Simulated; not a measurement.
# Relaxing a frame of liquid Li2CO3 from 1100 K (120 atoms), part 3 of 3

Aim: bring a frame of liquid Li2CO3 from 1100 K (120 atoms) to a nearby minimum of the energy and see what moves.

Kohn-Sham DFT, r2SCAN, PAW (set soft_2), plane waves.

The cell: 20 C, 60 O and 40 Li. The network of bonds at the start is that of the classical potential that made the cell. Sampling is at Γ alone, for a cell whose shortest periodic width is 11 Å.

So far, density (g/cm³): step 4 (structure statistics after relaxation) 1.79.

### 5. Single point at the relaxed geometry

One more single point at the end of the walk gives the fuller output and checks the residual forces.

File input.yaml:

```yaml
crystal:
  lattice:
    - [11.10465, 0.0, 0.0]
    - [0.0, 11.10465, 0.0]
    - [0.0, 0.0, 11.10465]
  atoms:
    - { symbol: C, position: [0.48839, 0.81851, 0.39133] }
    - { symbol: O, position: [0.56163, 0.87286, 0.31757] }
    - { symbol: O, position: [0.3777, 0.85293, 0.39242] }
    - { symbol: O, position: [0.52689, 0.73217, 0.45656] }
    - { symbol: C, position: [0.98055, 0.00219, 0.93675] }
    - { symbol: O, position: [0.9035, 0.05927, 0.87201] }
    - { symbol: O, position: [0.96808, 0.88787, 0.95898] }
    - { symbol: O, position: [0.07263, 0.05713, 0.97984] }
    - { symbol: C, position: [0.66232, 0.47272, 0.54084] }
    - { symbol: O, position: [0.7394, 0.55825, 0.54455] }
    - { symbol: O, position: [0.69525, 0.36704, 0.50091] }
    - { symbol: O, position: [0.55302, 0.48915, 0.57489] }
    - { symbol: C, position: [0.24522, 0.57927, 0.31934] }
    - { symbol: O, position: [0.17556, 0.66735, 0.34723] }
    - { symbol: O, position: [0.3248, 0.53736, 0.39275] }
    - { symbol: O, position: [0.23919, 0.53251, 0.21365] }
    - { symbol: C, position: [0.63733, 0.11375, 0.12207] }
    - { symbol: O, position: [0.54316, 0.09336, 0.18805] }
    - { symbol: O, position: [0.62942, 0.12466, 0.00827] }
    - { symbol: O, position: [0.74081, 0.1218, 0.17712] }
    - { symbol: C, position: [0.34006, 0.70721, 0.05791] }
    - { symbol: O, position: [0.22552, 0.73762, 0.04615] }
    - { symbol: O, position: [0.39776, 0.74212, 0.15172] }
    - { symbol: O, position: [0.38864, 0.64589, 0.97408] }
    - { symbol: C, position: [0.00155, 0.36303, 0.35298] }
    - { symbol: O, position: [0.11482, 0.34832, 0.35525] }
    - { symbol: O, position: [0.95207, 0.46047, 0.39677] }
    - { symbol: O, position: [0.92881, 0.28437, 0.30464] }
    - { symbol: C, position: [0.00735, 0.319, 0.70547] }
    - { symbol: O, position: [0.95592, 0.4238, 0.71611] }
    - { symbol: O, position: [0.97416, 0.24621, 0.62369] }
    - { symbol: O, position: [0.09032, 0.28584, 0.78084] }
    - { symbol: C, position: [0.59761, 0.34754, 0.78519] }
    - { symbol: O, position: [0.55622, 0.44656, 0.82926] }
    - { symbol: O, position: [0.71127, 0.33175, 0.77168] }
    - { symbol: O, position: [0.52486, 0.26251, 0.74989] }
    - { symbol: C, position: [0.09165, 0.94974, 0.28506] }
    - { symbol: O, position: [0.10457, 0.91363, 0.3943] }
    - { symbol: O, position: [0.18245, 0.9543, 0.21295] }
    - { symbol: O, position: [0.98465, 0.977, 0.24773] }
    - { symbol: C, position: [0.83606, 0.71254, 0.24381] }
    - { symbol: O, position: [0.74026, 0.6949, 0.18152] }
    - { symbol: O, position: [0.94201, 0.704, 0.19473] }
    - { symbol: O, position: [0.83154, 0.73865, 0.3568] }
    - { symbol: C, position: [0.59872, 0.88142, 0.79534] }
    - { symbol: O, position: [0.69863, 0.8666, 0.85201] }
    - { symbol: O, position: [0.53968, 0.79294, 0.75128] }
    - { symbol: O, position: [0.5588, 0.99193, 0.7847] }
    - { symbol: C, position: [0.94887, 0.74409, 0.63156] }
    - { symbol: O, position: [0.93712, 0.70438, 0.7396] }
    - { symbol: O, position: [0.00573, 0.67704, 0.5531] }
    - { symbol: O, position: [0.90584, 0.84609, 0.60065] }
    - { symbol: C, position: [0.33839, 0.17719, 0.4633] }
    - { symbol: O, position: [0.36211, 0.11755, 0.36708] }
    - { symbol: O, position: [0.39192, 0.27992, 0.48002] }
    - { symbol: O, position: [0.26333, 0.13635, 0.53977] }
    - { symbol: C, position: [0.18397, 0.90564, 0.71143] }
    - { symbol: O, position: [0.10376, 0.98733, 0.71193] }
    - { symbol: O, position: [0.2347, 0.87, 0.61224] }
    - { symbol: O, position: [0.22169, 0.85524, 0.80987] }
    - { symbol: C, position: [0.31472, 0.25442, 0.01875] }
    - { symbol: O, position: [0.27887, 0.25381, 0.13201] }
    - { symbol: O, position: [0.32614, 0.35474, 0.96319] }
    - { symbol: O, position: [0.33359, 0.15222, 0.9698] }
    - { symbol: C, position: [0.27937, 0.5439, 0.70337] }
    - { symbol: O, position: [0.28577, 0.4411, 0.65048] }
    - { symbol: O, position: [0.1985, 0.55874, 0.78563] }
    - { symbol: O, position: [0.35568, 0.62793, 0.68032] }
    - { symbol: C, position: [0.73265, 0.07653, 0.51024] }
    - { symbol: O, position: [0.62462, 0.10945, 0.48068] }
    - { symbol: O, position: [0.76769, 0.09149, 0.6194] }
    - { symbol: O, position: [0.80095, 0.02964, 0.42917] }
    - { symbol: C, position: [0.60229, 0.41432, 0.19456] }
    - { symbol: O, position: [0.53419, 0.35172, 0.26493] }
    - { symbol: O, position: [0.55314, 0.48965, 0.12166] }
    - { symbol: O, position: [0.7182, 0.40731, 0.19947] }
    - { symbol: C, position: [0.95145, 0.43742, 0.02008] }
    - { symbol: O, position: [0.04615, 0.45944, 0.07961] }
    [... 36 atom lines left out ...]
    - { symbol: Li, position: [0.43712, 0.35826, 0.62864] }
    - { symbol: Li, position: [0.48842, 0.12229, 0.89337] }
    - { symbol: Li, position: [0.15217, 0.76965, 0.49268] }
    - { symbol: Li, position: [0.92051, 0.00492, 0.68259] }
    - { symbol: Li, position: [0.26976, 0.80478, 0.25705] }
    - { symbol: Li, position: [0.85224, 0.80013, 0.85282] }
kpoints:
  mp_grid: { grid: [1, 1, 1] }
hamiltonian:
  xc: r2scan
scf:
  occupations: { method: fermi_dirac, width: 0.025 }
output:
  forces: true
  stress: true
  populations: intrinsic
  dos:
    method: { smearing: { sigma: 0.08 } }
    de: 0.1
    projected: { site_lists: { C: [C], Li: [Li], O: [O] } }
  eigenvalues: true
  write_density: true
  write_potential: true
  volumetric_format: npy
  elf: true
```

The run is started by

```bash
> dft run input.yaml --threads 4 --pin off --max-ram 8192MiB --backend cpu --events-out ev --progress --plain --runs-dir out
```

The program printed:

```text
[...]
Crystal: 120 atoms, lattice volume = 1369.350 Å³
Basis set: ecut = 500 eV, 34697 PW (Γ), exchange–correlation on 324×324×324 points (64 copies of the dense FFT grid, shifted against one another)
Bands: 400, of which v1, the nominal top of the filled ones, is band 280 counted from 1 (279 counted from 0)
Symmetry: 1 space group operations
[...]
k-points: 1
[...]
SCF iter   1: F=—  HF=-47427.979481 eV  |F-HF|=—  |Δ(HF+E_count)|=         —  Δρ=8.79e-3  dr2=9.33e-1  dr2_τ=1.00e1  ethr=1.77e-3  ⟨swp⟩=6.0  Hψ=1706  notcnv=0  defer=48
[...]
SCF iter   9: F=-47430.064879 eV  HF=-47430.064879 eV  |F-HF|=2.81e-8  |Δ(HF+E_count)|=   2.07e-7  Δρ=2.12e-6  dr2=5.98e-8  dr2_τ=7.26e-9  ethr=1.79e-11  ⟨swp⟩=20.0  Hψ=3415  notcnv=0
SCF 1 converged in 9 iterations: F = -47430.064879 eV  dr2 = 5.98e-8
[...]
SCF converged after 9 iterations
Free energy (F): -47430.064879 eV
[...]
Internal energy: -47430.064879 eV  (E = F + TS)
E sigma→0 (E₀):  -47430.064879 eV
Fermi energy:    3.701463 eV
[...]
--- Forces (eV/Å), atoms counted from 1 ---
  atom   1  C      0.00074535     0.00411158    -0.00128928
  atom   2  O     -0.00122302    -0.00392677     0.00147240
  atom   3  O     -0.00132081    -0.00151565     0.00122840
  atom   4  O     -0.00081683    -0.00092743     0.00116632
  atom   5  C     -0.00236282     0.00215120    -0.00286773
  atom   6  O     -0.00110047    -0.00099134     0.00116761
  atom   7  O     -0.00131986     0.00164543     0.00162913
  atom   8  O     -0.00052773     0.00037857     0.00062455
  atom   9  C     -0.00176419    -0.00312203    -0.00157091
  atom  10  O      0.00276523     0.00185724    -0.00295913
  atom  11  O     -0.00079637     0.00235983     0.00361754
  atom  12  O     -0.00467522     0.00144999     0.00900795
  atom  13  C     -0.00847138    -0.00207841    -0.01055335
  atom  14  O      0.00070474     0.00006215     0.00243934
[...]
atom 119  Li    -0.00040127    -0.00037115     0.00144488
  atom 120  Li     0.00155554    -0.00319027     0.00082430
  max |Σ_I F_I| component: 3.46e-4 eV/Å
--- Stress (GPa, compression-positive) ---
       -2.923404       0.198657      -0.036124
        0.198658      -2.007921      -0.017723
       -0.036132      -0.017723      -1.692370
  P = ⅓ Tr σ = -2.2079 GPa (-22.079 kbar)
--- Band table (eV) ---
[...]
--- intrinsic populations: 120 sites ---
  site symbol       q [e]
     0      C      3.3149
     1      O      6.7894
     2      O      6.7482
[...]
119     Li      2.2096
  spilling = -0.000000 (of n_electrons = 560.000000)
```

Elapsed: 27 s, on 4 threads of Intel Xeon Platinum 8488C (Sapphire Rapids), shared host; peak memory 3.7 GiB.

Read from the output:

```
free energy                                      : -47430.0649 eV
free energy per atom                             : -395.2505 eV/atom
SCF cycles                                       : 9
pressure                                         : -2.208 GPa
r.m.s. force component                           : 0.00328 eV/Å
longest force                                    : 0.01904 eV/Å
Fermi energy                                     : 3.701 eV
gap (highest filled to lowest empty level) : 5.093 eV
```

Intrinsic-atomic-orbital charges by element and coordination:

```tsv
element	coordination	atoms	mean charge (e)	spread	least	most
C	all	20	0.683	0.0118	0.663	0.707
Li	all	40	0.784	0.0105	0.764	0.811
Li	3	5	0.799	0.01	0.787	0.811
Li	4	30	0.783	0.0081	0.765	0.795
Li	5	5	0.773	0.0051	0.764	0.780
O	all	60	-0.750	0.0286	-0.808	-0.683
O	3	21	-0.724	0.0202	-0.762	-0.683
O	4	38	-0.765	0.0219	-0.808	-0.728
O	5	1	-0.75	0	-0.75	-0.75
```

States in the cell by windows of 1 eV, zero at the Fermi level; the larger projections on atomic orbitals stand beside the total:

```tsv
from (eV)	to (eV)	total	O p	C p	Li s
-10	-9	25.9	17.3	4.6	0.7
-9	-8	85.5	55.6	19.2	1.3
-8	-7	8.7	5.1	3.3	0.0
-7	-6	0.0	0.0	0.0	0.0
-6	-5	28.4	26.4	0.1	1.3
-5	-4	111.2	107.5	0.2	1.6
-4	-3	36.9	36.3	0.0	0.1
-3	-2	23.5	23.2	0.0	0.1
-2	2	0.0	0.0	0.0	0.0
2	3	2.0	0.0	0.0	1.3
3	4	39.8	11.8	16.6	6.2
4	5	22.9	4.0	4.6	8.1
```

The curve was stored every 0.10 eV, coarse against its broadening of 0.08 eV, so these counts are rough.

Between -26 and -10 eV lie 160 more states.

The stored curve holds about 480 of the 560 electrons; the rest, give or take the few that broadening carries across the Fermi level, lie in deeper levels below its range.

The levels nearest the highest filled one (over half full), pooled over k-points and spins:

```tsv
level less the highest filled one (eV)	occupation
-0.253	2
-0.196	2
-0.194	2
-0.130	2
-0.0454	2
0	2
5.09	0
5.81	0
5.85	0
5.89	0
5.91	0
5.92	0
```

Valence density in the ac plane at fractional y = 0.109, with atoms of C and O and Li within 0.2 Å of it. It is the smooth field of the valence electrons, not physical close to the nuclei.

Ten steps, logarithmic in the rise over the least value, from '0' (0.0 e/Å³) to '9' (6.6 e/Å³), each cell a mean:
```
4676411246875211247885310012222
3454310135654267523443210134543
2222100012332389721111111246764
1100000000000135311000000246653
1000000000000001111100000123432
0001000000000000111100000001110
0011110000000000135411222110000
0014531000000000279823466521000
0014641222100000168624799742000
0001123565310000012224799741000
0000125898521000134555676521000
0000025787532100258987665320000
0000013455543210258997655421000
0000001234676420146775444432000
0000000135898631013332223321000
0000000125898631001111111236510
0000000013565321121111111179840
0000000001222123454223443258621
0000000000000136887435786411000
0000000000000147998667998520000
0000046410000135777777887410000
0111179721110012346776543200000
2333246423332101246886321000000
3565311235654201258997310000011
```
Columns run along a (11.1 Å), rows up along c (11.1 Å). Atoms in or near the plane, at fractional coordinates: C at (0.64, 0.12), O at (0.54, 0.19), O at (0.63, 0.01), O at (0.74, 0.18), O at (0.36, 0.37), O at (0.62, 0.48), O at (0.77, 0.62), Li at (0.89, 0.30), Li at (0.59, 0.67), Li at (0.49, 0.89).

Electrostatic potential energy in the ac plane at fractional y = 0.109, with atoms of C and O and Li within 0.2 Å of it. With pseudopotentials it is smooth inside the atoms' cores, unlike the true potential.

Values in eV, 13 rows by 16 columns, each cell a mean:
```
  0  -6   7   7   3 -17   2  -4  -3  -3 -11   4   5   7   5   4
  4   7   8   8   8   7   4 -17 -15   4   4   1   3   5 -13   1
  7   7   7   7   8   8   6   3   3   5   5   5   5   7   5   6
  6   3   1   5   7   7   7   6   1 -10   0   6   6   7   5   5
  5  -4 -13   2   7   8   7   6  -3 -23  -5  -6 -28  -1   6   5
  6   4   3  -5 -23   2   6   6   5   2  -1 -15 -25   2   7   7
  7   7   7   1 -15  -4   3   7   7 -21 -34 -28 -18   4   7   7
  7   7   8   7   4 -18 -12   7   7  -1  -6   2   3   5   5   6
  6   7   7   8   6 -21 -18   6   7   5   3   5   5  -5 -16   1
  7   7   7   7   7   6   4   5  -2   1   4   3   2  -6 -17   1
  7   6   4   2   5   6   5   4 -32 -28 -16 -30 -26   5   5   6
  7   6  -7 -22  -1   6   7   8   1 -19 -35 -13   0   7   7   7
  5   0   1  -4   3   0   7   7   7 -17 -32   2   7   7   7   6
```
Columns run along a (11.1 Å; values clipped at the 3rd and 97th percentile), rows up along c (11.1 Å). Atoms in or near the plane, at fractional coordinates: C at (0.64, 0.12), O at (0.54, 0.19), O at (0.63, 0.01), O at (0.74, 0.18), O at (0.36, 0.37), O at (0.62, 0.48), O at (0.77, 0.62), Li at (0.89, 0.30), Li at (0.59, 0.67), Li at (0.49, 0.89).

Mean intrinsic-atomic-orbital charges: C +0.68, Li +0.78, O -0.75 e. The largest share in the top eV of filled states is O p (100 % of the projected weight), and in the lowest eV of empty states C p (41 % of the projected weight).

A closer look about Li119, picked at random: 16 atoms, nearest first, numbered in the order of the input, with positions taken from that point.

```tsv
atom	x	y	z	distance (Å)	bonds	intrinsic-atomic-orbital charge (e)
Li119	0.00	0.00	0.00	0.00	4	0.77
O23	1.42	-0.70	-1.17	1.97	3	-0.73
O39	-0.97	1.66	-0.49	1.98	3	-0.73
O3	1.20	0.53	1.50	2.00	4	-0.75
O14	-1.05	-1.53	1.00	2.10	4	-0.74
O22	-0.49	-0.75	-2.34	2.51	4	-0.81
C37	-1.98	1.61	0.31	2.57	3	0.68
C21	0.78	-1.08	-2.21	2.58	3	0.69
C13	-0.27	-2.50	0.69	2.61	3	0.68
O38	-1.83	1.21	1.52	2.67	4	-0.74
Li97	1.80	2.06	0.26	2.75	4	0.79
C1	2.43	0.15	1.49	2.85	3	0.69
Li117	-1.31	-0.39	2.62	2.95	4	0.78
Li100	-0.12	1.86	2.37	3.02	5	0.77
O16	-0.34	-3.02	-0.48	3.08	4	-0.75
Li82	-1.85	-2.07	-1.44	3.13	4	0.78
```

The column of bonds counts only the pairs O-Li within 2.48 Å, O-C within 1.73 Å; other neighbours, such as metal atoms beside each other in a compound, aren't counted, and periodic images can show an atom twice.

### 6. Another setting: total_charge = 1

Changed here: total_charge = 1.

input.yaml, the sections that differ from step 5:

```yaml
crystal:
  lattice:
    - [11.10465, 0.0, 0.0]
    - [0.0, 11.10465, 0.0]
    - [0.0, 0.0, 11.10465]
  atoms:
    [... the 120 atom lines of step 2 ...]
output:
  forces: true
  stress: true
  populations: true
  dos:
    method: { smearing: { sigma: 0.15 } }
    de: 0.1
    projected: { site_lists: { C: [C], Li: [Li], O: [O] } }
  eigenvalues: true
total_charge: 1
# kpoints, hamiltonian, scf: as in step 5
```

The program printed:

```text
[...]
Crystal: 120 atoms, lattice volume = 1369.350 Å³
Basis set: ecut = 500 eV, 34697 PW (Γ), exchange–correlation on 324×324×324 points (64 copies of the dense FFT grid, shifted against one another)
Bands: 400, of which v1, the nominal top of the filled ones, is band 280 counted from 1 (279 counted from 0)
Symmetry: 1 space group operations
[...]
k-points: 1
[...]
SCF iter   1: F=—  HF=-47402.222178 eV  |F-HF|=—  |Δ(HF+E_count)|=         —  Δρ=1.39e-2  dr2=3.18e0  dr2_τ=1.24e1  ethr=1.77e-3  ⟨swp⟩=6.0  Hψ=1713  notcnv=0  defer=50
[...]
SCF iter  22: F=—  HF=-47404.026750 eV  |F-HF|=—  |Δ(HF+E_count)|=   2.31e-8  Δρ=2.84e-6  dr2=1.18e-7  dr2_τ=4.77e-9  ethr=3.79e-11  ⟨swp⟩=2.0  Hψ=515  notcnv=0  defer=115
SCF iter  23: F=-47404.026750 eV  HF=-47404.026750 eV  |F-HF|=4.75e-8  |Δ(HF+E_count)|=   1.22e-8  Δρ=1.90e-6  dr2=5.57e-8  dr2_τ=2.43e-9  ethr=1.79e-11  ⟨swp⟩=16.0  Hψ=2180  notcnv=0
SCF 1 converged in 23 iterations: F = -47404.026750 eV  dr2 = 5.57e-8
[...]
SCF converged after 23 iterations
Free energy (F): -47404.026750 eV
[...]
Internal energy: -47403.954325 eV  (E = F + TS)
E sigma→0 (E₀):  -47403.990537 eV
Entropy (-TS):   -0.072425 eV (-0.604 meV/atom)
Fermi energy:    1.638589 eV
[...]
Σ components = -47404.026750   (vs F -47404.026750, Δ=0.00e0)
--- Forces (eV/Å), atoms counted from 1 ---
  atom   1  C      0.08053256     0.50631714    -1.34976728
  atom   2  O      4.57371570     0.33762390    -3.10026971
  atom   3  O     -4.53648043     1.81117874     2.81224804
  atom   4  O      0.10357687    -1.77112959     0.94388097
[...]
atom 120  Li    -0.31099070    -0.71614834    -0.62943572
  max |Σ_I F_I| component: 1.79e-4 eV/Å
--- Stress (GPa, compression-positive) ---
        3.014034      -1.257971      -0.858347
       -1.257964       6.395410      -0.677666
       -0.858356      -0.677674       4.667830
  P = ⅓ Tr σ = 4.6924 GPa (46.924 kbar)
--- Band table (eV) ---
[...]
--- Löwdin populations: 120 sites ---
  site symbol       q [e]
     0      C      3.3323
     1      O      6.6989
     2      O      6.6623
[...]
119     Li      2.2108
  spilling = 0.009862 (of n_electrons = 559.000000)
```

It took 47 s on 4 threads; peak memory 3.7 GiB; 3 min of CPU time.

Geometry and reference: those of the single point at the start.

Forces differ from those of the single point at the start by 114 meV/Å r.m.s., 5.2 % of their size. It took 1.7 times the reference's time (shared host, so rough).

### 7. Outcome

```yaml
energy_change_in_the_relaxation: -232 meV/atom
r_m_s_displacement: 0.802 Å
largest_displacement: 1.848 Å
free_energy_per_atom: -395.2505 eV/atom
pressure: -2.208 GPa
r_m_s_force_component: 0.00328 eV/Å
spacing_of_highest_filled_and_lowest_empty_level: 5.093 eV
wall_time_of_the_4_dft_runs: 19 min
```

What this shows: Relaxation lowers the energy by 232 meV/atom and moves atoms by 0.80 Å r.m.s.; the r.m.s. force component goes from 2.2 to 0.0033 eV/Å, the pressure goes from 4.3 to -2.2 GPa, and the gap from 3.43 to 5.09 eV. By the final cutoffs 37 of 224 bonded pairs parted and 33 joined. First to last step the energy falls by 27.845 eV; the largest move, 1.85 Å, is that of Li107. The O-Li bonds change most in mean length: from 2.145 Å (spread 0.181) to 2.018 Å (spread 0.097), and their number from 164 to 160. Counting bonds as in the table, all C atoms have 3, 75 % of Li atoms have 4 and 63 % of O atoms have 4 bonded neighbours. Between filled and empty levels lie 5.09 eV (at Γ alone); a semilocal functional tends to put such gaps too low. In a disordered cell it changes from sample to sample and from frame to frame.

Caveats: The starting topology of bonds comes from the classical model; in DFT 37 of its 224 bonded pairs passed out of the cutoffs and 33 came within them. The pressure of -2.2 GPa means that a free cell would contract at this level. Charged cells carry a uniform neutralising background, with no correction for images.

[Logs are printed without paths, hosts, clocks, repeated set-up lines and the standing remarks that a program may print on its own settings, such as how far it seeks lower states.]

[Hosts, paths, dates, database ids (printed as entryN), source tags and the programs' standing remarks are cut or masked in the printed files.]
